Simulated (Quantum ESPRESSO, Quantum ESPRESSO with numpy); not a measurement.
## GaN (6H polytype, cell built by hand): Seebeck coefficient, 600 K against p-type doping, fitted and tested on a withheld row

System: GaN (6H polytype, cell built by hand), 6 Ga and 6 N in the cell, space group P6_3mc. Cell as run: a = 3.180, b = 3.180, c = 15.566 Å, angles 90.0, 90.0, 120.0°, 12 atoms. From the study “GaN (6H polytype, cell built by hand): band edges, effective masses and transport”.

Method: DFT PBEsol, scalar-relativistic, plane waves, GBRV ultrasoft pseudopotentials (Quantum ESPRESSO 7.5). Settings shared by all rows: cutoff 45 Ry. Semilocal functionals usually give gaps that are too small, and light masses that are too light along with them. Spin–orbit coupling is left out, which can shift and split bands of the heavier elements. The cell was built by hand with ideal stacking and relaxed free-standing, without a substrate.

Mean of the diagonal.

Results; the value marked ? is withheld:

| p-type doping (cm⁻³) | Seebeck coefficient, 600 K (μV/K) |
| --- | --- |
| 1.000e17 | 893.3 |
| 1.000e18 | 694.9 |
| 3.000e18 | 600.3 |
| 1.000e19 | 496.8 |
| 3.000e19 | ? |
| 1.000e20 | 301.6 |
| 3.000e20 | 214.2 |
| 1.000e21 | 133.7 |

**Question.** Fit the rows given and predict the Seebeck coefficient, 600 K at p-type doping = 3.000e19 cm⁻³.

**Law.** For a non-degenerate semiconductor the Seebeck coefficient moves by (k/e) ln 10 = 198 μV/K for each decade of carriers, a straight line in log10 n. Only rows with |S| over 200 μV/K (a picked bound, near the onset of degeneracy) and past any maximum of |S| are used. In symbols, S = c0 + c1 log10 n, with Seebeck coefficient, 600 K in μV/K.

**Fit.** Least squares on 6 rows: the means are 18.8257 for log10 n and 533.517 for the value; the sums about the means are Sxx = 8.27271 and Sxy = -1619.43. So c1 = Sxy/Sxx = -195.755 and c0 = 533.517 − c1 × 18.8257 = 4218.74.

| p-type doping (cm⁻³) | log10 n | computed | fit | computed − fit |
| --- | --- | --- | --- | --- |
| 1.000e17 | 17 | 893.3 | 890.90 | 2.40 |
| 1.000e18 | 18 | 694.9 | 695.15 | -0.25 |
| 3.000e18 | 18.477 | 600.3 | 601.77 | -1.47 |
| 1.000e19 | 19 | 496.8 | 499.39 | -2.59 |
| 1.000e20 | 20 | 301.6 | 303.64 | -2.04 |
| 3.000e20 | 20.477 | 214.2 | 210.26 | 3.94 |

The slope is -196 μV/K a decade, 99 % of the non-degenerate 198.

**Prediction.** At p-type doping = 3.000e19 cm⁻³, log10 n = 19.477, so the law predicts 406.02 μV/K. The computed value is 402.8 μV/K, 3.22 below the prediction (0.8 % of it). The row lies between fitted rows, so this is an interpolation. The miss is 1.3 times the rms residual of the fit, 2.39.

Measured cost of this study's runs, whether or not they are used above (Quantum ESPRESSO's pw.x, PBEsol, GaN, 12 atoms, cutoff 45 Ry), all on 4 MPI ranks of Arm Neoverse V1, shared host:

| run | k-mesh | dense mesh | runs | wall time |
| --- | --- | --- | --- | --- |
| SCF | 6×6×2 | – | 1 | 48 s |
| cell relaxation | 9×9×2 | – | 1 | 7 min |
| SCF | 9×9×2 | – | 1 | 84 s |
| states at fixed density | 18×18×4 | 18×18×4 | 1 | 3.7 min |
| bands at fixed density | – | – | 2 | 2.5 to 3.2 min each |

Each time is that of one step. Some steps read the files of earlier runs, which need not all be listed here.

[Hosts, paths, dates, database ids (printed as entryN), source tags and the programs' standing remarks are cut or masked in the printed files.]
